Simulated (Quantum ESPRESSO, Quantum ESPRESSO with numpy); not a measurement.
# Band extrema and thermoelectric coefficients of KCuBr2 (invented, CuAu-ordered zincblende type), part 2 of 2

Aim: where do the bands of KCuBr2 (invented, CuAu-ordered zincblende type) have their extrema, how heavy are electrons and holes, and what Seebeck coefficient follows?

Quantum ESPRESSO 7.5; DFT PBEsol, scalar-relativistic, plane waves, GBRV ultrasoft pseudopotentials.

So far. Step 6 (Bands along a path): The path shows an indirect gap of 1.22 eV (valence top between M and Γ, conduction bottom at Γ). The least direct gap is 1.27 eV. Step 9 (Effective masses): The refined gap is 1.214 eV, 41 meV under the value on the ground-state mesh, which misses an extremum.

## (10) Boltzmann transport at constant relaxation time

The bands are interpolated by star functions and summed on a fine mesh. With rigid bands and one relaxation time τ, the Seebeck coefficient is free of τ and the conductivities scale with it.

This step: DFT PBEsol, scalar-relativistic, plane waves, GBRV ultrasoft pseudopotentials (Quantum ESPRESSO with numpy post-processing).

This step gave:

```
hole density-of-states mass at 300 K     : 8.95 m_e, all valleys
electron density-of-states mass at 300 K : 0.323 m_e, all valleys; rough where light
gap used                                 : 1.214 eV
```

Rigid bands, constant relaxation time; rows that the mesh does not resolve are left out; y agrees with x. Transport, by row, the first 40 of 47 rows:

```
T (K)  doping (cm^-3, + holes)  mu - E_VBM (eV)  S x (uV/K)  S z (uV/K)  sigma/tau x (1/(Ω m s))  sigma/tau z (1/(Ω m s))  kappa_e/tau x (W/(m K s))  kappa_e/tau z (W/(m K s))  S² sigma/tau x (W/(m K² s))  S² sigma/tau z (W/(m K² s))  R_H, B along z (cm³/C)  Lorenz number (1e-8 V²/K²)  conductivity mass (m_e)  minority/majority carriers  mean S with tau ~ 1/DOS (uV/K)
  300                 -1.00e21            2.053       -12.5       -12.2                  5.16e19                  4.84e19                    3.77e14                    3.54e14                       8.10e9                       7.19e9                -0.00587                        2.44                    0.558                    2.20e-35                            -2.4
  300                 -3.00e20            1.646       -24.5       -25.3                  1.98e19                  1.86e19                    1.44e14                    1.34e14                      1.19e10                      1.19e10                 -0.0205                        2.41                    0.435                    5.00e-28                           -10.5
  300                 -1.00e20            1.436       -47.4       -48.4                  7.62e18                  6.91e18                    5.34e13                    4.87e13                      1.71e10                      1.62e10                 -0.0622                        2.34                    0.382                    5.00e-24                           -24.8
  300                 -3.00e19            1.314       -95.7       -96.4                  2.48e18                  2.23e18                    1.61e13                    1.45e13                      2.28e10                      2.07e10                  -0.208                        2.16                    0.352                    1.90e-21                           -61.9
  300                 -1.00e19            1.252      -164.8      -165.4                  8.58e17                  7.68e17                    5.11e12                    4.58e12                      2.33e10                      2.10e10                  -0.622                        1.99                     0.34                    6.10e-20                          -121.9
  300                 -3.00e18            1.209      -257.5        -258                  2.61e17                  2.33e17                    1.48e12                    1.33e12                      1.73e10                      1.55e10                   -2.08                        1.89                    0.336                    1.10e-18                          -208.6
  300                 -1.00e18            1.177      -348.7      -349.1                  8.74e16                  7.80e16                    4.87e11                    4.38e11                      1.06e10                       9.51e9                   -6.23                        1.86                    0.334                    1.20e-17                          -297.8
  300                 -1.00e17            1.115      -545.5      -545.8                  8.76e15                  7.82e15                    4.84e10                    4.36e10                       2.61e9                       2.33e9                   -62.3                        1.85                    0.334                    1.20e-15                          -493.7
  300                  1.00e17           0.2278       960.8       872.9                  8.90e14                  1.12e14                     5.08e9                     2.36e8                       8.22e8                     85300000                    49.3                        1.83                     4.47                    1.20e-15                           885.7
  300                  1.00e18           0.1683       762.4       674.4                  8.90e15                  1.12e15                    5.08e10                     2.36e9                       5.17e9                       5.09e8                    4.93                        1.83                     4.47                    1.20e-17                           687.3
  300                  3.00e18           0.1399       667.8       579.8                  2.67e16                  3.35e15                    1.52e11                     7.07e9                      1.19e10                       1.13e9                    1.64                        1.83                     4.47                    1.40e-18                           592.7
  300                  1.00e19           0.1087       564.2         476                  8.89e16                  1.11e16                    5.08e11                    2.35e10                      2.83e10                       2.52e9                   0.493                        1.83                     4.48                    1.20e-19                           489.3
  300                  3.00e19             0.08       470.1       381.4                  2.66e17                  3.30e16                    1.52e12                    7.05e10                      5.87e10                       4.80e9                   0.164                        1.84                     4.49                    1.40e-20                           395.5
  300                  1.00e20           0.0481       368.3         278                  8.75e17                  1.05e17                    5.04e12                    2.34e11                      1.19e11                       8.14e9                  0.0485                        1.85                     4.56                    1.20e-21                           294.7
  300                  3.00e20           0.0175       278.9       184.1                  2.54e18                  2.81e17                    1.49e13                    6.92e11                      1.98e11                       9.51e9                  0.0157                         1.9                     4.73                    1.20e-22                           208.7
  300                  1.00e21          -0.0209       190.7        85.4                  7.80e18                  6.38e17                    4.79e13                    2.27e12                      2.84e11                       4.65e9                 0.00429                        2.01                      5.2                    8.20e-24                           133.9
  600                 -1.00e21            2.048         -25       -24.5                  5.13e19                  4.82e19                    7.42e14                    6.96e14                      3.21e10                      2.89e10                -0.00587                        2.41                     0.56                    1.30e-17                            -4.3
  600                 -3.00e20            1.639       -48.7         -50                  1.97e19                  1.84e19                    2.75e14                    2.57e14                      4.66e10                      4.60e10                 -0.0205                        2.33                    0.439                    1.10e-13                             -22
  600                 -1.00e20            1.425       -90.9       -92.7                  7.45e18                  6.80e18                    9.68e13                    8.91e13                      6.15e10                      5.84e10                 -0.0623                        2.17                    0.389                    2.20e-11                           -53.2
  600                 -3.00e19            1.291      -163.9      -165.3                  2.39e18                  2.16e18                    2.84e13                    2.60e13                      6.43e10                      5.90e10                  -0.208                        1.99                    0.365                    9.70e-10                          -117.1
  600                 -1.00e19             1.21      -247.3      -248.6                  8.18e17                  7.36e17                    9.25e12                    8.43e12                      5.00e10                      4.55e10                  -0.625                        1.89                    0.357                     1.40e-8                          -196.2
  600                 -3.00e18            1.139      -346.7        -348                  2.48e17                  2.22e17                    2.74e12                    2.50e12                      2.98e10                      2.69e10                   -2.08                        1.85                    0.353                     1.80e-7                          -293.6
  600                 -1.00e18             1.08      -440.1      -441.3                  8.28e16                  7.43e16                    9.11e11                    8.30e11                      1.60e10                      1.45e10                   -6.25                        1.84                    0.352                     1.70e-6                          -386.3
  600                 -1.00e17           0.9599      -637.9      -639.2                  8.29e15                  7.44e15                    9.15e10                    8.28e10                       3.37e9                       3.04e9                   -62.5                        1.84                    0.352                     1.80e-4                          -583.9
  600                  1.00e17           0.5127        1051       892.8                  7.63e14                  4.54e13                    1.22e10                     4.45e9                       8.44e8                     36200000                    33.2                        3.06                     5.38                     1.80e-4                           405.7
  600                  1.00e18           0.3937       857.6       761.3                  7.62e15                  4.41e14                    7.04e10                     2.85e9                       5.60e9                       2.56e8                    3.46                        1.53                     5.39                     1.80e-6                           815.1
  600                  3.00e18           0.3369         763       667.2                  2.28e16                  1.32e15                    2.10e11                     7.41e9                      1.33e10                       5.88e8                    1.15                        1.51                     5.39                     2.00e-7                           727.7
  600                  1.00e19           0.2746       659.3       563.6                  7.61e16                  4.40e15                    6.98e11                    2.43e10                      3.31e10                       1.40e9                   0.346                        1.51                      5.4                     1.80e-8                           624.9
  600                  3.00e19           0.2176       564.7       469.1                  2.28e17                  1.31e16                    2.09e12                    7.26e10                      7.28e10                       2.89e9                   0.115                        1.51                      5.4                     1.90e-9                           530.6
  600                  1.00e20           0.1548       461.3       365.8                  7.60e17                  4.30e16                    6.97e12                    2.42e11                      1.62e11                       5.75e9                  0.0343                        1.51                     5.41                    1.70e-10                           428.1
  600                  3.00e20           0.0963       367.6       272.4                  2.27e18                  1.23e17                    2.08e13                    7.20e11                      3.06e11                       9.12e9                  0.0112                        1.52                     5.45                    1.90e-11                           336.8
  600                  1.00e21           0.0281       266.8       173.9                  7.45e18                  3.50e17                    6.85e13                    2.34e12                      5.30e11                      1.06e10                 0.00315                        1.52                     5.54                    1.50e-12                           243.7
  900                 -3.00e20            1.628       -72.1       -73.5                  1.93e19                  1.81e19                    3.89e14                    3.61e14                      1.01e11                      9.78e10                 -0.0206                        2.23                    0.447                     9.00e-9                           -34.8
  900                 -1.00e20            1.406      -127.7        -130                  7.24e18                  6.64e18                    1.33e14                    1.23e14                      1.18e11                      1.12e11                 -0.0624                        2.05                      0.4                     4.80e-7                           -81.2
  900                 -3.00e19            1.253      -211.8      -213.9                  2.30e18                  2.09e18                    3.94e13                    3.64e13                      1.03e11                      9.55e10                  -0.209                        1.92                     0.38                     1.10e-5                          -159.1
  900                 -1.00e19            1.149      -299.9      -301.9                  7.80e17                  7.07e17                    1.30e13                    1.20e13                      7.01e10                      6.44e10                  -0.626                        1.86                    0.373                     1.30e-4                          -244.7
  900                 -3.00e18            1.049      -400.8        -403                  2.36e17                  2.14e17                    3.98e12                    3.58e12                      3.79e10                      3.47e10                   -2.08                        1.87                     0.37                      0.0016                          -344.9
  900                 -1.00e18           0.9628      -491.6      -495.8                  7.99e16                  7.22e16                    1.60e12                    1.22e12                      1.93e10                      1.78e10                   -6.16                        2.11                    0.369                       0.014                          -437.4
  900                 -1.00e17           0.8285      -572.6      -641.1                  1.49e16                  1.29e16                    1.80e12                    2.72e11                       4.88e9                       5.32e9                   -31.8                        10.1                        -                        0.45                          -584.9
  900                  1.00e17           0.7663        -413      -698.6                  7.73e15                  5.85e15                    3.13e12                    2.22e11                       1.32e9                       2.86e9                   -52.6                        33.8                        -                        0.45                            -653
```

Mean of the diagonal. Seebeck coefficient against p-type doping:

```
p-type doping (cm^-3)  300 K (μV/K)  600 K (μV/K)  900 K (μV/K)
               1.0e17           932           998          -508
               1.0e18           733           826           267
               3.0e18           638           731           583
               1.0e19           535           627           643
               3.0e19           441           533           568
               1.0e20           338           430           467
               3.0e20           247           336           373
               1.0e21           156           236           270
```

The density of states has structure finer than the step of the table below, so its rows give means over 0.2 eV, whole bins alone (the curve runs from -1.5 to 2.7 eV). Peaks (eV: height): -1.08: 24.0, -0.92: 18.5, -0.86: 14.8, -0.70: 9.69, -0.58: 13.0, -0.14: 10.3.

Table of density of states by energy, zero at the valence-band maximum; means over each step:

```
energy (eV)  density of states (states/eV/cell)
       -1.4                                   0
       -1.2                               0.314
       -1.0                                15.8
       -0.8                                8.34
       -0.6                                8.60
       -0.4                                6.16
       -0.2                                7.88
        0.0                                2.87
        0.2                                   0
        0.4                                   0
        0.6                                   0
        0.8                                   0
        1.0                                   0
        1.2                              0.0133
        1.4                              0.0803
        1.6                               0.138
        1.8                               0.200
        2.0                               0.271
        2.2                               0.359
        2.4                               0.478
        2.6                               0.760
```

The hot, lightly doped rows show conduction by both carriers. Its onset is set by the gap, which a semilocal level does not get right.

Settings: bands on 14×14×10 points, 1385 star functions (5 a point), sums on 81×81×55; no shift of the gap.

The thermal density-of-states mass of electrons, 0.32 mₑ, agrees with 0.32 mₑ from the curvature and the valley count.

## (11) Results

```json
{"gap": "1.214 eV, indirect", "valence-band maximum": "Γ–M at 0.16", "conduction-band minimum": "Γ", "electron masses (mₑ)": "0.305, 0.305, 0.344", "hole masses (mₑ)": "1.69, 1.78, 4.2", "hole valleys": "4", "Seebeck coefficient at 300 K, n-type 1e19 cm⁻³ (x, y, z)": "-165, -165, -165 µV/K", "Seebeck coefficient at 300 K, p-type 1e19 cm⁻³ (x, y, z)": "564, 564, 476 µV/K"}
```

KCuBr2 (invented, CuAu-ordered zincblende type) has an indirect gap of 1.21 eV at this level, from Γ–M at 0.16 to Γ, with conductivity masses of 0.32 mₑ (from the curvature) for electrons and 2.2 mₑ for holes. The conduction valley is nearly isotropic. At 1e20 cm⁻³ and 300 K the power factor over τ is larger for holes, by a factor of 4.9; equal relaxation times are assumed, which favours heavy bands. At low doping and high temperature, carriers excited across this gap cut the Seebeck coefficient and raise the Lorenz number. Between 1e17 and 1e18 cm⁻³ the Seebeck coefficient of holes falls by 198 µV/K, the (k/e) ln 10 = 198 µV/K a decade of a non-degenerate gas. Holes this heavy tend to trap themselves as small polarons, for which band transport fails. Semilocal functionals usually give gaps that are too small, and light masses that are too light along with them. Spin–orbit coupling is left out, which can shift and split bands of the heavier elements. The structure was built on a prototype and is not known to exist; its stability against other structures was not tested.

Measured cost of this study's runs, whether or not they are used above (Quantum ESPRESSO's pw.x, PBEsol, KCuBr2, 4 atoms, cutoff 45 Ry), all on 4 MPI ranks of Arm Neoverse V2, shared host:

| run | k-mesh | dense mesh | runs | wall time |
| --- | --- | --- | --- | --- |
| SCF | 4×4×4 | – | 1 | 25 s |
| cell relaxation | 6×6×4 | – | 1 | 17 min |
| SCF | 6×6×4 | – | 1 | 44 s |
| states at fixed density | 14×14×10 | 14×14×10 | 1 | 3 min |
| bands at fixed density | – | – | 4 | 19 s to 2.5 min each |

Each time is that of one step. Some steps read the files of earlier runs, which need not all be listed here.

[Launcher and loader lines and one remark on files are left out of these logs.]

[Logs are printed without paths, hosts, clocks, repeated set-up lines and the standing remarks that a program may print on its own settings, such as how far it seeks lower states.]

[Hosts, paths, dates, database ids (printed as entryN), source tags and the programs' standing remarks are cut or masked in the printed files.]
